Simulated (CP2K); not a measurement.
# NEXAFS of borylethylene from linear-response TDDFT, part 2 of 2

Aim: the absorption lines of gas-phase borylethylene (C K and B K edges), atom by atom, and how they depend on functional, basis and the core-level correction.

CP2K 2026.2; core excitations of borylethylene by linear-response TDDFT with core-valence separation.

So far. Step 2 (Geometry): The optimisation converged. Bond lengths (Å): B1–C2 1.536, C2–C3 1.352, B–H 1.199 to 1.200, C–H 1.093 to 1.095. Step 4 (GW2X correction, C K edge): Against PBEh(45%) in aug-cc-pVDZ, the leading lines move by +6.13 eV (C2, to 286.02) and +6.14 eV (C3, to 286.09).

## (5) B K edge, PBEh(45%), aug-cc-pVDZ

Level of this step: core excitations by linear-response TDDFT with core-valence separation, all-electron GAPW, PBEh(45%) (CP2K).

One atom of each bonding pattern is excited: B1 (bonded to C and 2 H).

run.inp

```
&GLOBAL
  PROJECT mol
  RUN_TYPE ENERGY
  PRINT_LEVEL LOW
  PREFERRED_DIAG_LIBRARY SCALAPACK
&END GLOBAL
&FORCE_EVAL
  &DFT
    BASIS_SET_FILE_NAME EMSL_BASIS_SETS
    POTENTIAL_FILE_NAME POTENTIAL
    AUTO_BASIS RI_XAS MEDIUM
    CHARGE 0
    &MGRID
      CUTOFF 300
      REL_CUTOFF 50
      NGRIDS 5
    &END MGRID
    &QS
      METHOD GAPW
    &END QS
    &POISSON
      PERIODIC NONE
      PSOLVER WAVELET
    &END POISSON
    &SCF
      SCF_GUESS RESTART
      EPS_SCF 1.0E-07
      MAX_SCF 60
    &END SCF
    &XC
      &XC_FUNCTIONAL
        &HYB_GGA_XC_PBEH
          _BETA 0.45
        &END HYB_GGA_XC_PBEH
      &END XC_FUNCTIONAL
      &HF
        FRACTION 0.45
        &MEMORY
          MAX_MEMORY 4800
        &END MEMORY
      &END HF
    &END XC
    &XAS_TDP
      &DONOR_STATES
        DEFINE_EXCITED BY_INDEX
        ATOM_LIST 1
        STATE_TYPES 1s
        N_SEARCH 3
        LOCALIZE
      &END DONOR_STATES
      TAMM_DANCOFF T
      N_EXCITED 30
      GRID B 150 200
      &KERNEL
        RI_REGION 3
        &XC_FUNCTIONAL
          &HYB_GGA_XC_PBEH
            _BETA 0.45
          &END HYB_GGA_XC_PBEH
        &END XC_FUNCTIONAL
        &EXACT_EXCHANGE
          FRACTION 0.45
        &END EXACT_EXCHANGE
      &END KERNEL
    &END XAS_TDP
    &LOCALIZE
    &END LOCALIZE
  &END DFT
  &SUBSYS
    &CELL
      ABC 13 13 13
      PERIODIC NONE
    &END CELL
    &TOPOLOGY
      &CENTER_COORDINATES
      &END CENTER_COORDINATES
    &END TOPOLOGY
    &COORD
      B     1.289571    0.026267    0.096199
      C    -0.143882   -0.526016    0.075362
      C    -1.201720    0.287226   -0.141085
      H     2.237595   -0.682312    0.286942
      H     1.458192    1.201068   -0.083553
      H    -0.350715   -1.589864    0.233522
      H    -1.055525    1.357617   -0.305216
      H    -2.233517   -0.073988   -0.162170
    &END COORD
    &KIND B
      BASIS_SET aug-cc-pVDZ
      POTENTIAL ALL
    &END KIND
    &KIND C
      BASIS_SET aug-cc-pVDZ
      POTENTIAL ALL
    &END KIND
    &KIND H
      BASIS_SET aug-cc-pVDZ
      POTENTIAL ALL
    &END KIND
  &END SUBSYS
&END FORCE_EVAL
```

Launch:

```console
OMP_NUM_THREADS=2 cp2k.psmp -i run.inp -o run.out
```

Numbers of over 12 decimals in the logs are rounded to 6 here.

Log:

```text
 [... SCF ...]
 Total energy:                                              -103.908169
 [...]
  # Start of calculations for donor state of type 1s for atom   1 of kind B
    The following localized MO(s) have been associated with the donor state(s)
    based on the overlap with the components of a minimal STO basis:
                                             Spin   MO index     overlap(sum)
                                                1          3          1.01491
    The next best overlap for spin 1 is 0.00000 for MO with index    1
    Mulliken population analysis retricted to the associated MO(s) yields:
                                                  Spin  MO index     charge
                                                     1         3      1.017
    Calculations done:
    First singlet XAS excitation energy (eV):                183.581953
  !===========================================================================!
  !     End of TDDFPT driven X-rays absorption spectroscopy calculations      !
  !===========================================================================!
 ENERGY| Total FORCE_EVAL ( QS ) energy [hartree]           -103.908169
```

Elapsed: 14 s, on 2 threads of AMD EPYC 7B13 (Zen 3), shared host; peak memory 1.3 GiB; 21 s of CPU time.

114 basis functions. The leading line of an atom is its first one with 35 % of the strongest within 2.5 eV of its lowest line over the strength cut. The first lines with a strength over 0.0015, states within 0.01 eV together:

```csv
atom,energy (eV),states,"strength, one atom"
B1 (bonded to C and 2 H),183.58,1,0.0686
,188.75,1,0.0050
,189.16,1,0.0042
,189.51,1,0.0099
,189.78,1,0.0019
,190.12,1,0.0083
,190.31,1,0.0033
```

On this uncorrected scale the thresholds (GW2X ionisation energy less its shift, from the run below) lie at B1 190.7 eV; lines above them are discretised continuum.

Broadened with Gaussians of full width 0.5 eV, alike atoms added (oscillator strength per eV; rows of zeros left out):

```csv
E (eV),sum
183.00,0.003
183.25,0.038
183.50,0.119
183.75,0.094
184.00,0.019
184.25,0.001
188.25,0.001
188.50,0.005
188.75,0.011
189.00,0.012
189.25,0.016
189.50,0.022
189.75,0.017
190.00,0.019
190.25,0.022
190.50,0.017
190.75,0.011
191.00,0.013
191.25,0.026
191.50,0.018
191.75,0.008
192.00,0.011
192.25,0.010
192.50,0.006
192.75,0.007
193.00,0.011
193.25,0.017
193.50,0.012
193.75,0.005
194.00,0.008
194.25,0.009
194.50,0.014
194.75,0.030
195.00,0.033
195.25,0.022
195.50,0.008
195.75,0.003
196.00,0.023
196.25,0.082
196.50,0.093
196.75,0.032
197.00,0.004
197.25,0.002
197.50,0.001
```

## (6) GW2X correction, B K edge

Changed: GW2X switched on. The orbitals of the earlier run with this functional and basis are copied in, so most of the SCF is skipped.

Edit run.inp of step 5 so:

```diff
@@ -64,2 +64,4 @@
       &END KERNEL
+      &GW2X
+      &END GW2X
     &END XAS_TDP
```

Log:

```text
 [... SCF ...]
 Total energy:                                              -103.908169
 [...]
  # Start of calculations for donor state of type 1s for atom   1 of kind B
    The following localized MO(s) have been associated with the donor state(s)
    based on the overlap with the components of a minimal STO basis:
                                             Spin   MO index     overlap(sum)
                                                1          3          1.01491
[...]
3                        0.002313
      Final GW2X shift for this donor MO (eV):   7.281015
    Calculations done:
    First singlet XAS excitation energy (eV):                190.862969
    Ionization potentials for XPS (GW2X):                    197.937489
  !===========================================================================!
  !     End of TDDFPT driven X-rays absorption spectroscopy calculations      !
  !===========================================================================!
 ENERGY| Total FORCE_EVAL ( QS ) energy [hartree]           -103.294277
```

Elapsed: 16 s, on 2 threads; peak memory 1.3 GiB.

The closing ENERGY line (-103.294 Ha) differs from the SCF total energy (-103.908 Ha); it is printed after the GW2X step and isn't used here.

Against PBEh(45%) in aug-cc-pVDZ, the leading line moves by +7.28 eV, to 190.86 eV.

```csv
atom,GW2X shift (eV),core ionisation energy (eV),leading line (eV),term value (eV)
B1,7.28,197.94,190.86,7.08
```

## (7) Another functional, C K edge

Changed: functional from PBEh(45%) to BHandHLYP.

run.inp

```
&GLOBAL
  PROJECT mol
  RUN_TYPE ENERGY
  PRINT_LEVEL LOW
  PREFERRED_DIAG_LIBRARY SCALAPACK
&END GLOBAL
&FORCE_EVAL
  &DFT
    BASIS_SET_FILE_NAME EMSL_BASIS_SETS
    POTENTIAL_FILE_NAME POTENTIAL
    AUTO_BASIS RI_XAS MEDIUM
    CHARGE 0
    &MGRID
      CUTOFF 300
      REL_CUTOFF 50
      NGRIDS 5
    &END MGRID
    &QS
      METHOD GAPW
    &END QS
    &POISSON
      PERIODIC NONE
      PSOLVER WAVELET
    &END POISSON
    &SCF
      SCF_GUESS ATOMIC
      EPS_SCF 1.0E-07
      MAX_SCF 60
    &END SCF
    &XC
      &XC_FUNCTIONAL
        &HYB_GGA_XC_BHANDHLYP
        &END HYB_GGA_XC_BHANDHLYP
      &END XC_FUNCTIONAL
      &HF
        FRACTION 0.5
        &MEMORY
          MAX_MEMORY 4800
        &END MEMORY
      &END HF
    &END XC
    &XAS_TDP
      &DONOR_STATES
        DEFINE_EXCITED BY_INDEX
        ATOM_LIST 2 3
        STATE_TYPES 1s 1s
        N_SEARCH 3
        LOCALIZE
      &END DONOR_STATES
      TAMM_DANCOFF T
      N_EXCITED 30
      GRID C 150 200
      &KERNEL
        RI_REGION 3
        &XC_FUNCTIONAL
          &HYB_GGA_XC_BHANDHLYP
          &END HYB_GGA_XC_BHANDHLYP
        &END XC_FUNCTIONAL
        &EXACT_EXCHANGE
          FRACTION 0.5
        &END EXACT_EXCHANGE
      &END KERNEL
    &END XAS_TDP
    &LOCALIZE
    &END LOCALIZE
  &END DFT
  &SUBSYS
    &CELL
      ABC 13 13 13
      PERIODIC NONE
    &END CELL
    &TOPOLOGY
      &CENTER_COORDINATES
      &END CENTER_COORDINATES
    &END TOPOLOGY
    &COORD
      B     1.289571    0.026267    0.096199
      C    -0.143882   -0.526016    0.075362
      C    -1.201720    0.287226   -0.141085
      H     2.237595   -0.682312    0.286942
      H     1.458192    1.201068   -0.083553
      H    -0.350715   -1.589864    0.233522
      H    -1.055525    1.357617   -0.305216
      H    -2.233517   -0.073988   -0.162170
    &END COORD
    &KIND B
      BASIS_SET aug-cc-pVDZ
      POTENTIAL ALL
    &END KIND
    &KIND C
      BASIS_SET aug-cc-pVDZ
      POTENTIAL ALL
    &END KIND
    &KIND H
      BASIS_SET aug-cc-pVDZ
      POTENTIAL ALL
    &END KIND
  &END SUBSYS
&END FORCE_EVAL
```

Log:

```text
 [... SCF ...]
 Total energy:                                              -103.966568
 [...]
  # Start of calculations for donor state of type 1s for atom   2 of kind C
    The following localized MO(s) have been associated with the donor state(s)
    based on the overlap with the components of a minimal STO basis:
                                             Spin   MO index     overlap(sum)
                                                1          2          0.98902
[...]
Mulliken population analysis retricted to the associated MO(s) yields:
                                                  Spin  MO index     charge
                                                     1         1      0.989
    Calculations done:
    First singlet XAS excitation energy (eV):                282.044956
  !===========================================================================!
  !     End of TDDFPT driven X-rays absorption spectroscopy calculations      !
  !===========================================================================!
 ENERGY| Total FORCE_EVAL ( QS ) energy [hartree]           -103.966568
```

The job ended after 60 s (2 threads; peak memory 1.3 GiB; 95 s of CPU time).

Against PBEh(45%) in aug-cc-pVDZ, the leading lines move by +2.32 eV (C2, to 282.21) and +2.10 eV (C3, to 282.05); the strength of C2's goes from 0.0264 to 0.0373. The next line of C2 over the strength cut lies 2.88 eV higher, against 2.71.

## (8) Another functional, B K edge

Changed: functional from PBEh(45%) to PBE0.

Edit run.inp of step 5 so:

```diff
@@ -25,3 +25,3 @@
     &SCF
-      SCF_GUESS RESTART
+      SCF_GUESS ATOMIC
       EPS_SCF 1.0E-07
@@ -32,3 +32,2 @@
         &HYB_GGA_XC_PBEH
-          _BETA 0.45
         &END HYB_GGA_XC_PBEH
@@ -36,3 +35,3 @@
       &HF
-        FRACTION 0.45
+        FRACTION 0.25
         &MEMORY
@@ -57,3 +56,2 @@
           &HYB_GGA_XC_PBEH
-            _BETA 0.45
           &END HYB_GGA_XC_PBEH
@@ -61,3 +59,3 @@
         &EXACT_EXCHANGE
-          FRACTION 0.45
+          FRACTION 0.25
         &END EXACT_EXCHANGE
```

Log:

```text
 [... SCF ...]
 Total energy:                                              -103.888010
 [...]
  # Start of calculations for donor state of type 1s for atom   1 of kind B
    The following localized MO(s) have been associated with the donor state(s)
    based on the overlap with the components of a minimal STO basis:
                                             Spin   MO index     overlap(sum)
                                                1          3          1.01851
    The next best overlap for spin 1 is 0.00000 for MO with index    1
    Mulliken population analysis retricted to the associated MO(s) yields:
                                                  Spin  MO index     charge
                                                     1         3      1.021
    Calculations done:
    First singlet XAS excitation energy (eV):                179.644678
  !===========================================================================!
  !     End of TDDFPT driven X-rays absorption spectroscopy calculations      !
  !===========================================================================!
 ENERGY| Total FORCE_EVAL ( QS ) energy [hartree]           -103.888010
```

The job ended after 56 s (2 threads; peak memory 1.3 GiB; 88 s of CPU time).

Against PBEh(45%) in aug-cc-pVDZ, the leading line moves by -3.93 eV, to 179.65 eV; the strength of B1's goes from 0.0686 to 0.0508. The next line of B1 over the strength cut lies 3.76 eV higher, against 5.17.

## (9) Another basis, C K edge

Changed: basis from aug-cc-pVDZ to 6-31G*.

run.inp

```
&GLOBAL
  PROJECT mol
  RUN_TYPE ENERGY
  PRINT_LEVEL LOW
  PREFERRED_DIAG_LIBRARY SCALAPACK
&END GLOBAL
&FORCE_EVAL
  &DFT
    BASIS_SET_FILE_NAME EMSL_BASIS_SETS
    POTENTIAL_FILE_NAME POTENTIAL
    AUTO_BASIS RI_XAS MEDIUM
    CHARGE 0
    &MGRID
      CUTOFF 300
      REL_CUTOFF 50
      NGRIDS 5
    &END MGRID
    &QS
      METHOD GAPW
    &END QS
    &POISSON
      PERIODIC NONE
      PSOLVER WAVELET
    &END POISSON
    &SCF
      SCF_GUESS ATOMIC
      EPS_SCF 1.0E-07
      MAX_SCF 60
    &END SCF
    &XC
      &XC_FUNCTIONAL
        &HYB_GGA_XC_PBEH
          _BETA 0.45
        &END HYB_GGA_XC_PBEH
      &END XC_FUNCTIONAL
      &HF
        FRACTION 0.45
        &MEMORY
          MAX_MEMORY 4800
        &END MEMORY
      &END HF
    &END XC
    &XAS_TDP
      &DONOR_STATES
        DEFINE_EXCITED BY_INDEX
        ATOM_LIST 2 3
        STATE_TYPES 1s 1s
        N_SEARCH 3
        LOCALIZE
      &END DONOR_STATES
      TAMM_DANCOFF T
      N_EXCITED 30
      GRID C 150 200
      &KERNEL
        RI_REGION 3
        &XC_FUNCTIONAL
          &HYB_GGA_XC_PBEH
            _BETA 0.45
          &END HYB_GGA_XC_PBEH
        &END XC_FUNCTIONAL
        &EXACT_EXCHANGE
          FRACTION 0.45
        &END EXACT_EXCHANGE
      &END KERNEL
    &END XAS_TDP
    &LOCALIZE
    &END LOCALIZE
  &END DFT
  &SUBSYS
    &CELL
      ABC 13 13 13
      PERIODIC NONE
    &END CELL
    &TOPOLOGY
      &CENTER_COORDINATES
      &END CENTER_COORDINATES
    &END TOPOLOGY
    &COORD
      B     1.289571    0.026267    0.096199
      C    -0.143882   -0.526016    0.075362
      C    -1.201720    0.287226   -0.141085
      H     2.237595   -0.682312    0.286942
      H     1.458192    1.201068   -0.083553
      H    -0.350715   -1.589864    0.233522
      H    -1.055525    1.357617   -0.305216
      H    -2.233517   -0.073988   -0.162170
    &END COORD
    &KIND B
      BASIS_SET 6-31G*
      POTENTIAL ALL
    &END KIND
    &KIND C
      BASIS_SET 6-31G*
      POTENTIAL ALL
    &END KIND
    &KIND H
      BASIS_SET 6-31G*
      POTENTIAL ALL
    &END KIND
  &END SUBSYS
&END FORCE_EVAL
```

Log:

```text
 [... SCF ...]
 Total energy:                                              -103.894846
 [...]
  # Start of calculations for donor state of type 1s for atom   2 of kind C
    The following localized MO(s) have been associated with the donor state(s)
    based on the overlap with the components of a minimal STO basis:
                                             Spin   MO index     overlap(sum)
                                                1          2          0.99793
[...]
Mulliken population analysis retricted to the associated MO(s) yields:
                                                  Spin  MO index     charge
                                                     1         1      0.999
    Calculations done:
    First singlet XAS excitation energy (eV):                279.893981
  !===========================================================================!
  !     End of TDDFPT driven X-rays absorption spectroscopy calculations      !
  !===========================================================================!
 ENERGY| Total FORCE_EVAL ( QS ) energy [hartree]           -103.894846
```

Run time: 45 s. Hardware: 2 threads; peak memory 1.1 GiB.

Against PBEh(45%) in aug-cc-pVDZ, the leading lines move by -0.02 eV (C2, to 279.87) and -0.06 eV (C3, to 279.89); the strength of C2's goes from 0.0264 to 0.0251. The next line of C2 over the strength cut lies 2.96 eV higher, against 2.71.

```csv
atom,energy (eV),states,"strength, one atom"
"C2 (bonded to B, C and H)",279.87,1,0.0251
,282.83,1,0.0338
,285.26,1,0.0261
,287.11,1,0.0059
C3 (bonded to C and 2 H),279.89,1,0.0542
,285.69,1,0.0035
,286.16,1,0.0250
,286.45,1,0.0354
```

## (10) GW2X on another functional, B K edge

Changed: functional from PBEh(45%) to PBE0 and GW2X switched on. The orbitals of the earlier run with this functional and basis are copied in, so most of the SCF is skipped.

Edit run.inp of step 5 so:

```diff
@@ -32,3 +32,2 @@
         &HYB_GGA_XC_PBEH
-          _BETA 0.45
         &END HYB_GGA_XC_PBEH
@@ -36,3 +35,3 @@
       &HF
-        FRACTION 0.45
+        FRACTION 0.25
         &MEMORY
@@ -57,3 +56,2 @@
           &HYB_GGA_XC_PBEH
-            _BETA 0.45
           &END HYB_GGA_XC_PBEH
@@ -61,5 +59,7 @@
         &EXACT_EXCHANGE
-          FRACTION 0.45
+          FRACTION 0.25
         &END EXACT_EXCHANGE
       &END KERNEL
+      &GW2X
+      &END GW2X
     &END XAS_TDP
```

Log:

```text
 [... SCF ...]
 Total energy:                                              -103.888010
 [...]
  # Start of calculations for donor state of type 1s for atom   1 of kind B
    The following localized MO(s) have been associated with the donor state(s)
    based on the overlap with the components of a minimal STO basis:
                                             Spin   MO index     overlap(sum)
                                                1          3          1.01851
[...]
3                        0.002676
      Final GW2X shift for this donor MO (eV):  13.085635
    Calculations done:
    First singlet XAS excitation energy (eV):                192.730312
    Ionization potentials for XPS (GW2X):                    197.710176
  !===========================================================================!
  !     End of TDDFPT driven X-rays absorption spectroscopy calculations      !
  !===========================================================================!
 ENERGY| Total FORCE_EVAL ( QS ) energy [hartree]           -103.288557
```

Wall time 15 s (2 threads); peak memory 1.3 GiB; 22 s of CPU time.

The closing ENERGY line (-103.289 Ha) differs from the SCF total energy (-103.888 Ha); it is printed after the GW2X step and isn't used here.

Against PBEh(45%) in aug-cc-pVDZ, the leading line moves by +9.15 eV, to 192.73 eV. The next line of B1 over the strength cut lies 3.76 eV higher, against 5.17.

```csv
atom,GW2X shift (eV),core ionisation energy (eV),leading line (eV),term value (eV)
B1,13.09,197.71,192.73,4.98
```

## (11) The C K edge level by level

```csv
level,exact exchange (%),C2 (eV),C3 (eV)
PBEh(45%),45,279.89,279.95
BHandHLYP,50,282.21,282.05
PBEh(45%) + GW2X,45,286.02,286.09
```

Leading lines.

## (12) The B K edge level by level

```csv
level,exact exchange (%),B1 (eV)
PBE0,25,179.65
PBEh(45%),45,183.58
PBE0 + GW2X,25,192.73
PBEh(45%) + GW2X,45,190.86
```

Leading lines.

## (13) Outcome

```yaml
c_1s_ionisation_energy_pbeh_45_gw2x: C2 291.82 and C3 292.84 eV
b_1s_ionisation_energy_pbeh_45_gw2x: B1 197.94 eV
c_k_edge_leading_lines_pbeh_45_gw2x: C2 286.02 eV and C3 286.09 eV
b_k_edge_leading_lines_pbeh_45_gw2x: B1 190.86 eV
```

At the C K edge the leading line of C2 moves from 279.9 eV (PBEh(45%)) to 282.2 eV (BHandHLYP); with GW2X it lies at 286.0 eV (PBEh(45%)). At PBEh(45%) + GW2X the leading lines run from C2 (bonded to B, C and H) to C3 (bonded to C and 2 H) over 0.07 eV. With GW2X the ionisation energy of B1 follows the functional less (197.71 and 197.94 eV) than the term value does (4.98 and 7.08 eV). At the B K edge the leading line of B1 moves from 179.7 eV (PBE0) to 183.6 eV (PBEh(45%)); with GW2X it lies at 192.7 eV (PBE0) and 190.9 eV (PBEh(45%)). Lines are vertical, at one geometry, with no vibrational structure. GW2X ionisation energies and lines can be off by 1 to 2 eV either way, and a good line position may hide errors that cancel. These values hold no scalar relativity, about 0.1 eV for C 1s. Rydberg lines, and the discretised continuum above threshold, depend on the basis and the box.

[Banner, clock and machine lines of the logs are left out without a mark of their own.]

[Logs are printed without paths, hosts, clocks, repeated set-up lines and the standing remarks that a program may print on its own settings, such as how far it seeks lower states.]

[Hosts, paths, dates, database ids (printed as entryN), source tags and the programs' standing remarks are cut or masked in the printed files.]
